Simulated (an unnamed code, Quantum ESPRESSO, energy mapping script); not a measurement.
# CrSe2 in the CdI2 structure: energy mapping under PBE+U (4.62 eV), QE, GBRV

How strongly do the moments of CrSe2 in the CdI2 structure couple under PBE+U (4.62 eV), QE, GBRV? The plan is to run several orders and fit a Heisenberg model.

Program: Quantum ESPRESSO 7.5. Level of theory: PBE with U = 4.62 eV on Cr d, ortho-atomic projectors, k-point spacing 0.4 1/Å; plane waves, U on orthogonalised atomic orbitals unless named otherwise, collinear spin, no spin–orbit coupling. Results are calculated unless marked as measured.

**1. The starting structure**

It takes space group P-3m1 (No. 164, trigonal). The conventional cell has a = 3.528 Å, b = 3.528 Å, c = 5.308 Å, α = 90.00°, β = 90.00°, γ = 120.00°. Nearest to Cr lie 6 Se at 2.49 Å. Se has 3 Cr at 2.49 Å nearest. CdI2 prototype, lattice guessed from radii. Farther neighbours and most contacts between anions are not listed.

This cell was built for the study (CdI2 prototype, lattice guessed from radii), not taken from an experiment; the compound need not form in this structure.

The cell was relaxed beforehand in the unnamed code under PBEsol with U = 3.68 eV on Cr d, ortho-atomic projectors, D3(BJ) dispersion, from parallel moments.

A Hubbard U penalises fractional filling of the shell. It raises the cost of virtual hops to the neighbours, so couplings that rest on such hops usually weaken. These runs use Quantum ESPRESSO. Settings are also changed on purpose: k-point spacing 0.4 1/Å.

**2. Order 1: parallel, cell A of 6 atoms**

Each cell gets its own parallel run on the same mesh, so that most of the mesh error cancels in the differences.

The potential files are GBRV's for PBE; pw.x takes the functional from them.

Contents of pw.in:

```
&control
  calculation = 'scf'
  prefix = 'pw'
  outdir = './tmp/'
  pseudo_dir = './pseudo/'
  verbosity = 'low'
/
&system
  ibrav = 0
  nat = 6
  ntyp = 2
  ecutwfc = 45
  ecutrho = 360
  nbnd = 41
  occupations = 'smearing'
  smearing = 'fd'
  degauss = 0.00367493
  nspin = 2
  starting_magnetization(1) = 0.2143
/
&electrons
  conv_thr = 1.5e-08
  electron_maxstep = 120
  mixing_beta = 0.3
  mixing_mode = 'plain'
/
ATOMIC_SPECIES
  Cr 51.9961 Cr.upf
  Se 78.9710 Se.upf
CELL_PARAMETERS angstrom
  -3.52805220 0.00000000 0.00000000
  0.00000000 0.00000000 -5.30832437
  0.00000000 -6.11076566 0.00000000
ATOMIC_POSITIONS crystal
  Cr 0.50000000 0.00000000 0.50000000
  Cr 0.00000000 0.00000000 0.00000000
  Se 0.50000000 0.73059478 0.16666667
  Se 0.00000000 0.73059478 0.66666667
  Se 0.00000000 0.26940522 0.33333333
  Se 0.50000000 0.26940522 0.83333333
K_POINTS automatic
  5 3 3 0 0 0
HUBBARD {ortho-atomic}
U Cr-3d 4.62
```

Run with:

```bash
$ OMP_NUM_THREADS=1 mpirun -n 4 pw.x -nk 4 -in pw.in > pw.out
```

What it wrote:

```text
Program PWSCF v.7.5 starts
[...]
unit-cell volume          =     772.2976 (a.u.)^3
     number of atoms/cell      =            6
[...]
number of electrons       =        52.00
     number of Kohn-Sham states=           41
     kinetic-energy cutoff     =      45.0000  Ry
     charge density cutoff     =     360.0000  Ry
     scf convergence threshold =      1.5E-08
[...]
Exchange-correlation= SLA  PW   PBE  PBE
[...]
Hubbard projectors: ortho-atomic
     Hubbard parameters of DFT+U (Dudarev formulation) in eV:
[...]
atomic species   magnetization
[...]
4 Sym. Ops., with inversion, found
[...]
number of k points=    15  Fermi-Dirac smearing, width (Ry)=  0.0037
[...]
Number of occupied Hubbard levels =    6.8000
     Atomic wfc used for Hubbard projectors are orthogonalized
[...]
iteration #  1     ecut=    45.00 Ry     beta= 0.30
[...]
Number of occupied Hubbard levels =    7.5672
[...]
total energy              =    -524.77414625 Ry
     estimated scf accuracy    <       1.20020385 Ry
     total magnetization       =     4.36 Bohr mag/cell
     absolute magnetization    =     6.94 Bohr mag/cell
     iteration #  2     ecut=    45.00 Ry     beta= 0.30
[...]
total energy              =    -524.99444982 Ry
     estimated scf accuracy    <       1.26029465 Ry
     total magnetization       =     5.67 Bohr mag/cell
     absolute magnetization    =     8.10 Bohr mag/cell
     iteration #  3     ecut=    45.00 Ry     beta= 0.30
[...]
total energy              =    -525.13715804 Ry
     estimated scf accuracy    <       0.06390680 Ry
     total magnetization       =     5.49 Bohr mag/cell
     absolute magnetization    =     7.78 Bohr mag/cell
     iteration #  4     ecut=    45.00 Ry     beta= 0.30
[...]
total energy              =    -525.16089856 Ry
     estimated scf accuracy    <       0.02013285 Ry
     total magnetization       =     5.50 Bohr mag/cell
     absolute magnetization    =     7.96 Bohr mag/cell
     iteration #  5     ecut=    45.00 Ry     beta= 0.30
[...]
total energy              =    -525.16552900 Ry
     estimated scf accuracy    <       0.00578588 Ry
     total magnetization       =     5.49 Bohr mag/cell
     absolute magnetization    =     8.16 Bohr mag/cell
     iteration #  6     ecut=    45.00 Ry     beta= 0.30
[...]
total energy              =    -525.16631587 Ry
     estimated scf accuracy    <       0.00036474 Ry
     total magnetization       =     5.46 Bohr mag/cell
     absolute magnetization    =     8.23 Bohr mag/cell
     iteration #  7     ecut=    45.00 Ry     beta= 0.30
[...]
total energy              =    -525.16648335 Ry
     estimated scf accuracy    <       0.00026317 Ry
     total magnetization       =     5.46 Bohr mag/cell
     absolute magnetization    =     8.25 Bohr mag/cell
     iteration #  8     ecut=    45.00 Ry     beta= 0.30
[...]
total energy              =    -525.16654332 Ry
     estimated scf accuracy    <       0.00002468 Ry
     total magnetization       =     5.45 Bohr mag/cell
     absolute magnetization    =     8.28 Bohr mag/cell
     iteration #  9     ecut=    45.00 Ry     beta= 0.30
[...]
total energy              =    -525.16656727 Ry
     estimated scf accuracy    <       0.00001083 Ry
     total magnetization       =     5.45 Bohr mag/cell
     absolute magnetization    =     8.29 Bohr mag/cell
     iteration # 10     ecut=    45.00 Ry     beta= 0.30
[...]
total energy              =    -525.16658067 Ry
     estimated scf accuracy    <       0.00000214 Ry
     total magnetization       =     5.45 Bohr mag/cell
     absolute magnetization    =     8.32 Bohr mag/cell
     iteration # 11     ecut=    45.00 Ry     beta= 0.30
[...]
total energy              =    -525.16658196 Ry
     estimated scf accuracy    <       0.00000128 Ry
     total magnetization       =     5.45 Bohr mag/cell
     absolute magnetization    =     8.32 Bohr mag/cell
     iteration # 12     ecut=    45.00 Ry     beta= 0.30
[...]
total energy              =    -525.16658365 Ry
     estimated scf accuracy    <       0.00000032 Ry
     total magnetization       =     5.44 Bohr mag/cell
     absolute magnetization    =     8.33 Bohr mag/cell
     iteration # 13     ecut=    45.00 Ry     beta= 0.30
[...]
total energy              =    -525.16658394 Ry
     estimated scf accuracy    <       0.00000004 Ry
     total magnetization       =     5.44 Bohr mag/cell
     absolute magnetization    =     8.33 Bohr mag/cell
     iteration # 14     ecut=    45.00 Ry     beta= 0.30
[...]
total energy              =    -525.16658397 Ry
     estimated scf accuracy    <       0.00000002 Ry
     total magnetization       =     5.44 Bohr mag/cell
     absolute magnetization    =     8.33 Bohr mag/cell
     iteration # 15     ecut=    45.00 Ry     beta= 0.30
[...]
Magnetic moment per site  (integrated on atomic sphere of radius R)
     atom   1 (R=0.291)  charge= 12.1217  magn=  3.1238
     atom   2 (R=0.291)  charge= 12.1216  magn=  3.1237
     atom   3 (R=0.291)  charge=  3.7027  magn= -0.2574
     atom   4 (R=0.291)  charge=  3.7026  magn= -0.2574
     atom   5 (R=0.291)  charge=  3.7026  magn= -0.2574
     atom   6 (R=0.291)  charge=  3.7027  magn= -0.2574
     End of self-consistent calculation
     =================== HUBBARD OCCUPATIONS ===================
     ------------------------ ATOM    1 ------------------------
     Tr[ns(  1)] (up, down, total) =   4.00357  0.50529  4.50885
     Atomic magnetic moment for atom   1 =   3.49828
     SPIN  1
     eigenvalues:
       0.555  0.557  0.962  0.964  0.965
     eigenvectors (columns):
      -0.005 -0.000 -0.871 -0.000 -0.491
       0.000 -0.836  0.000 -0.549  0.000
      -0.836 -0.000  0.273 -0.000 -0.477
      -0.549 -0.000 -0.407  0.000  0.729
       0.000 -0.549 -0.000  0.836 -0.000
     occupation matrix ns (before diag.):
       0.962 -0.000 -0.001 -0.002  0.000
      -0.000  0.680 -0.000  0.000 -0.187
      -0.001 -0.000  0.679 -0.188  0.000
      -0.002  0.000 -0.188  0.841 -0.000
[...]
SPIN  2
     eigenvalues:
[...]
eigenvectors (columns):
[...]
occupation matrix ns (before diag.):
[...]
------------------------ ATOM    2 ------------------------
     Tr[ns(  2)] (up, down, total) =   4.00356  0.50529  4.50884
     Atomic magnetic moment for atom   2 =   3.49827
     SPIN  1
     eigenvalues:
[...]
eigenvectors (columns):
[...]
occupation matrix ns (before diag.):
[...]
SPIN  2
     eigenvalues:
[...]
eigenvectors (columns):
[...]
occupation matrix ns (before diag.):
       0.037 -0.000  0.001  0.000  0.000
      -0.000  0.141 -0.000  0.000  0.073
       0.001 -0.000  0.144  0.074  0.000
       0.000  0.000  0.074  0.092 -0.000
       0.000  0.073  0.000 -0.000  0.091
     Number of occupied Hubbard levels =    9.0177
 ------ SPIN UP ------------
          k =-0.0000-0.0000-0.0000 (  3935 PWs)   bands (ev):
   -63.4269 -63.4252 -34.8063 -34.8046 -34.8002 -34.7830 -34.7774 -34.7768
    -5.2498  -3.4060  -2.9953  -2.8672   2.8911   3.3083   4.7900   5.2077
     5.2139   5.6597   5.8251   6.0843   6.5799   6.6360   6.6448   6.7044
     6.8049   7.3122   7.5728   9.9011   9.9127  10.7614  10.7671  11.3869
    11.3995  12.1133  14.4159  15.2117  15.6334  15.8813  16.6826  17.6382
    18.1438
          k =-0.0000-0.1925-0.0000 (  3918 PWs)   bands (ev):
   -63.4265 -63.4256 -34.8052 -34.8034 -34.7962 -34.7838 -34.7815 -34.7784
    -4.9364  -4.1245  -2.8089  -2.7733   3.2777   3.9918   4.2674   4.8947
     5.4156   5.7121   5.8318   6.1890   6.3011   6.4359   6.4582   6.5220
     7.0566   8.1350   8.2364   8.2491   9.2448   9.6010  11.3190  11.6829
    11.6981  12.0049  15.3643  15.7521  16.5723  17.0638  17.1039  17.5523
    18.1843
          k =-0.0000-0.0000-0.2215 (  3954 PWs)   bands (ev):
[...]
17.8225
          k =-0.0000-0.1925-0.2215 (  3932 PWs)   bands (ev):
[...]
18.7448
          k =-0.2000-0.0000-0.0000 (  3940 PWs)   bands (ev):
[...]
18.9300
          k =-0.2000-0.1925-0.0000 (  3950 PWs)   bands (ev):
[...]
18.3214
          k =-0.2000-0.0000-0.2215 (  3935 PWs)   bands (ev):
[...]
17.8348
          k =-0.2000-0.1925-0.2215 (  3926 PWs)   bands (ev):
[...]
18.0709
          k =-0.4000-0.0000-0.0000 (  3964 PWs)   bands (ev):
[...]
18.9483
          k =-0.4000-0.1925-0.0000 (  3937 PWs)   bands (ev):
[...]
18.0424
[...]
k = 0.0000-0.1925 0.2215 (  3932 PWs)   bands (ev):
[...]
k = 0.2000-0.1925 0.2215 (  3926 PWs)   bands (ev):
[...]
k = 0.4000-0.1925 0.2215 (  3946 PWs)   bands (ev):
[...]
------ SPIN DOWN ----------
[...]
k =-0.2000-0.1925-0.2215 (  3926 PWs)   bands (ev):
[...]
k =-0.4000-0.0000-0.0000 (  3964 PWs)   bands (ev):
[...]
k =-0.4000-0.1925-0.0000 (  3937 PWs)   bands (ev):
[...]
k =-0.4000-0.0000-0.2215 (  3945 PWs)   bands (ev):
[...]
19.0045
          k =-0.4000-0.1925-0.2215 (  3946 PWs)   bands (ev):
[...]
18.8069
          k = 0.0000-0.1925 0.2215 (  3932 PWs)   bands (ev):
[...]
19.1353
          k = 0.2000-0.1925 0.2215 (  3926 PWs)   bands (ev):
[...]
19.4168
          k = 0.4000-0.1925 0.2215 (  3946 PWs)   bands (ev):
   -59.9368 -59.9365 -31.3925 -31.3916 -31.3560 -31.3526 -31.3377 -31.3348
    -3.9038  -3.5249  -3.2520  -3.2416   3.8682   3.9442   4.4175   4.5784
     6.3220   6.8921   6.9766   7.0421   7.7556   8.1830   8.2330   8.8010
    12.2258  12.4821  13.2533  13.3929  13.5240  13.9184  14.0577  14.2119
    14.2621  14.6808  15.2720  15.5954  15.6224  16.8858  17.9820  18.7217
    18.9224
     the Fermi energy is     8.8602 ev
!    total energy              =    -525.16658400 Ry
     estimated scf accuracy    <          2.8E-09 Ry
     smearing contrib. (-TS)   =      -0.00131142 Ry
     internal energy E=F+TS    =    -525.16527258 Ry
     The total energy is F=E-TS. E is the sum of the following terms:
     one-electron contribution =    -245.92322767 Ry
     hartree contribution      =     144.60503531 Ry
     xc contribution           =    -164.25585027 Ry
     ewald contribution        =    -259.93878683 Ry
     Hubbard energy            =       0.34755688 Ry
     total magnetization       =     5.44 Bohr mag/cell
     absolute magnetization    =     8.33 Bohr mag/cell
     convergence has been achieved in  15 iterations
=------------------------------------------------------------------------------=
   JOB DONE.
=------------------------------------------------------------------------------=
```

The job ended after 37 s (4 MPI ranks of Arm Neoverse V2, shared host; peak memory 0.77 GiB; 2.4 min of CPU time).

The run ends ferromagnetic.

**3. Run 2 (compensated +−; cell A, 6 atoms)**

This order reverses 4 of the 6 neighbours at 3.53 Å, 0 of the 2 neighbours at 5.31 Å and 4 of the 6 neighbours at 6.11 Å, counted for an average magnetic atom.

pw.in, as its differences from that of step 2:

```diff
@@ -10,6 +10,6 @@
   nat = 6
-  ntyp = 2
+  ntyp = 3
   ecutwfc = 45
   ecutrho = 360
-  nbnd = 41
+  nbnd = 38
   occupations = 'smearing'
@@ -19,2 +19,3 @@
   starting_magnetization(1) = 0.2143
+  starting_magnetization(2) = -0.2143
 /
@@ -27,3 +28,4 @@
 ATOMIC_SPECIES
-  Cr 51.9961 Cr.upf
+  Cr1 51.9961 Cr.upf
+  Cr2 51.9961 Cr.upf
   Se 78.9710 Se.upf
@@ -34,4 +36,4 @@
 ATOMIC_POSITIONS crystal
-  Cr 0.50000000 0.00000000 0.50000000
-  Cr 0.00000000 0.00000000 0.00000000
+  Cr1 0.50000000 0.00000000 0.50000000
+  Cr2 0.00000000 0.00000000 0.00000000
   Se 0.50000000 0.73059478 0.16666667
@@ -43,2 +45,3 @@
 HUBBARD {ortho-atomic}
-U Cr-3d 4.62
+U Cr1-3d 4.62
+U Cr2-3d 4.62
```

What it wrote:

```text
[banner, memory and clock lines left out]
Program PWSCF v.7.5 starts
[...]
unit-cell volume          =     772.2976 (a.u.)^3
     number of atoms/cell      =            6
[...]
number of electrons       =        52.00
     number of Kohn-Sham states=           38
     kinetic-energy cutoff     =      45.0000  Ry
     charge density cutoff     =     360.0000  Ry
     scf convergence threshold =      1.5E-08
[...]
Exchange-correlation= SLA  PW   PBE  PBE
[...]
Hubbard projectors: ortho-atomic
     Hubbard parameters of DFT+U (Dudarev formulation) in eV:
[...]
atomic species   magnetization
[...]
4 Sym. Ops., with inversion, found
[...]
number of k points=    15  Fermi-Dirac smearing, width (Ry)=  0.0037
[...]
Number of occupied Hubbard levels =    6.8000
     Atomic wfc used for Hubbard projectors are orthogonalized
[...]
iteration #  1     ecut=    45.00 Ry     beta= 0.30
[...]
Number of occupied Hubbard levels =    7.6058
[...]
total energy              =    -524.79471058 Ry
     estimated scf accuracy    <       1.14943715 Ry
     total magnetization       =    -0.00 Bohr mag/cell
     absolute magnetization    =     6.42 Bohr mag/cell
     iteration #  2     ecut=    45.00 Ry     beta= 0.30
[...]
total energy              =    -525.00221885 Ry
     estimated scf accuracy    <       1.11220715 Ry
     total magnetization       =    -0.00 Bohr mag/cell
     absolute magnetization    =     7.62 Bohr mag/cell
     iteration #  3     ecut=    45.00 Ry     beta= 0.30
[...]
total energy              =    -525.12923779 Ry
     estimated scf accuracy    <       0.05950603 Ry
     total magnetization       =    -0.00 Bohr mag/cell
     absolute magnetization    =     7.28 Bohr mag/cell
[...]
total energy              =    -525.15614069 Ry
[...]
iteration # 14     ecut=    45.00 Ry     beta= 0.30
[...]
total energy              =    -525.15614074 Ry
     estimated scf accuracy    <       0.00000002 Ry
     total magnetization       =    -0.00 Bohr mag/cell
     absolute magnetization    =     7.69 Bohr mag/cell
     iteration # 15     ecut=    45.00 Ry     beta= 0.30
[...]
Magnetic moment per site  (integrated on atomic sphere of radius R)
     atom   1 (R=0.291)  charge= 12.1162  magn=  3.1128
     atom   2 (R=0.291)  charge= 12.1161  magn= -3.1128
[...]
eigenvectors (columns):
[...]
occupation matrix ns (before diag.):
[...]
------------------------ ATOM    2 ------------------------
     Tr[ns(  2)] (up, down, total) =   0.50524  3.99103  4.49627
     Atomic magnetic moment for atom   2 =  -3.48579
     SPIN  1
     eigenvalues:
[...]
eigenvectors (columns):
[...]
occupation matrix ns (before diag.):
[...]
SPIN  2
     eigenvalues:
[...]
eigenvectors (columns):
[...]
occupation matrix ns (before diag.):
[...]
-0.007  0.000 -0.196  0.835 -0.000
       0.000 -0.197  0.000 -0.000  0.828
     Number of occupied Hubbard levels =    8.9925
 ------ SPIN UP ------------
          k =-0.0000-0.0000-0.0000 (  3935 PWs)   bands (ev):
   -63.4925 -60.0171 -34.8767 -34.8456 -34.8447 -31.4650 -31.4294 -31.4059
    -5.3516  -3.5569  -3.0865  -3.0133   3.1219   3.5580   5.0925   5.5717
     5.6040   6.0222   6.2673   6.3923   7.0663   7.2200   7.4984   8.1254
[...]
13.7643  13.9712  14.4557  15.7549  16.0015  16.2216
          k =-0.0000-0.1925-0.0000 (  3918 PWs)   bands (ev):
[...]
13.9443  13.9785  15.7600  15.9798  16.8000  17.2909
          k =-0.0000-0.0000-0.2215 (  3954 PWs)   bands (ev):
[...]
13.9262  14.1784  14.5807  15.1400  15.6840  17.2376
[...]
k = 0.0000-0.1925 0.2215 (  3932 PWs)   bands (ev):
[...]
k = 0.2000-0.1925 0.2215 (  3926 PWs)   bands (ev):
[...]
k = 0.4000-0.1925 0.2215 (  3946 PWs)   bands (ev):
[...]
------ SPIN DOWN ----------
[...]
k =-0.4000-0.0000-0.2215 (  3945 PWs)   bands (ev):
[...]
k =-0.4000-0.1925-0.2215 (  3946 PWs)   bands (ev):
[...]
k = 0.0000-0.1925 0.2215 (  3932 PWs)   bands (ev):
[...]
k = 0.2000-0.1925 0.2215 (  3926 PWs)   bands (ev):
[...]
13.7161  13.9019  15.7194  16.5307  16.8848  17.1128
          k = 0.4000-0.1925 0.2215 (  3946 PWs)   bands (ev):
[...]
5.2412   5.7581   6.1672   6.3936   6.7974   7.0184   7.1285   7.6557
     8.1313   8.5267   8.9196  10.7214  11.1849  13.0509  13.2351  13.4326
    14.0414  14.0568  15.1054  15.3407  15.4767  16.6973
     the Fermi energy is     8.9082 ev
!    total energy              =    -525.15614077 Ry
     estimated scf accuracy    <       0.00000001 Ry
     smearing contrib. (-TS)   =      -0.00256578 Ry
     internal energy E=F+TS    =    -525.15357499 Ry
     The total energy is F=E-TS. E is the sum of the following terms:
     one-electron contribution =    -245.80717176 Ry
     hartree contribution      =     144.48825476 Ry
     xc contribution           =    -164.24179684 Ry
     ewald contribution        =    -259.93878683 Ry
     Hubbard energy            =       0.34592569 Ry
     total magnetization       =    -0.00 Bohr mag/cell
     absolute magnetization    =     7.69 Bohr mag/cell
     convergence has been achieved in  15 iterations
```

The job ended after 37 s (4 MPI ranks; peak memory 0.77 GiB; 2.5 min of CPU time).

The run ends antiferromagnetic, 75.31 meV a magnetic atom above the parallel order of its cell (energies taken at zero occupation width, not the printed F).

**4. Order 3: parallel, cell B of 6 atoms**

The parallel order again, as the reference for this cell.

This run holds the same structure in another cell (b 5.308 → 3.528 Å, c 6.111 → 10.617 Å, γ 90.0 → 120.0°).

Contents of pw.in:

```
&control
  calculation = 'scf'
  prefix = 'pw'
  outdir = './tmp/'
  pseudo_dir = './pseudo/'
  verbosity = 'low'
/
&system
  ibrav = 0
  nat = 6
  ntyp = 2
  ecutwfc = 45
  ecutrho = 360
  nbnd = 41
  occupations = 'smearing'
  smearing = 'fd'
  degauss = 0.00367493
  nspin = 2
  starting_magnetization(1) = 0.2143
/
&electrons
  conv_thr = 1.5e-08
  electron_maxstep = 120
  mixing_beta = 0.3
  mixing_mode = 'plain'
/
ATOMIC_SPECIES
  Cr 51.9961 Cr.upf
  Se 78.9710 Se.upf
CELL_PARAMETERS angstrom
  3.52805220 0.00000000 0.00000000
  -1.76402610 3.05538283 0.00000000
  0.00000000 0.00000000 10.61664873
ATOMIC_POSITIONS crystal
  Cr 0.00000000 0.00000000 0.00000000
  Cr 0.00000000 0.00000000 0.50000000
  Se 0.33333333 0.66666667 0.13470261
  Se 0.33333333 0.66666667 0.63470261
  Se 0.66666667 0.33333333 0.36529739
  Se 0.66666667 0.33333333 0.86529739
K_POINTS automatic
  6 6 2 0 0 0
HUBBARD {ortho-atomic}
U Cr-3d 4.62
```

What it wrote:

```text
[banner, memory and clock lines left out]
Program PWSCF v.7.5 starts
[...]
unit-cell volume          =     772.2976 (a.u.)^3
     number of atoms/cell      =            6
[...]
number of electrons       =        52.00
     number of Kohn-Sham states=           41
     kinetic-energy cutoff     =      45.0000  Ry
     charge density cutoff     =     360.0000  Ry
[...]
The total energy is F=E-TS. E is the sum of the following terms:
     one-electron contribution =    -245.89785656 Ry
     hartree contribution      =     144.57993181 Ry
     xc contribution           =    -164.25405593 Ry
     ewald contribution        =    -259.93878696 Ry
     Hubbard energy            =       0.34703172 Ry
     total magnetization       =     5.52 Bohr mag/cell
     absolute magnetization    =     8.28 Bohr mag/cell
     convergence has been achieved in  14 iterations
[key lines of the parts left out:]
!    total energy              =    -525.16524508 Ry
the Fermi energy is     8.8447 ev
```

Wall time 33 s (4 MPI ranks); peak memory 0.74 GiB; 2.2 min of CPU time.

The run ends ferromagnetic. For each magnetic atom its energy differs from the parallel run of the first cell by 9.78 meV, an error that one common reference would have brought in.

(Continued in part 2 of 2.)

[Logs and program files are shortened in this print: banners, set-up blocks, solver, clock and traceback lines can be left out without a mark of their own.]

[Logs are printed without paths, hosts, clocks, repeated set-up lines and the standing remarks that a program may print on its own settings, such as how far it seeks lower states.]

[Hosts, paths, dates, database ids (printed as entryN), source tags and the programs' standing remarks are cut or masked in the printed files.]

[Where a cell is said to come from a database of computed structures, the database is the Materials Project.]
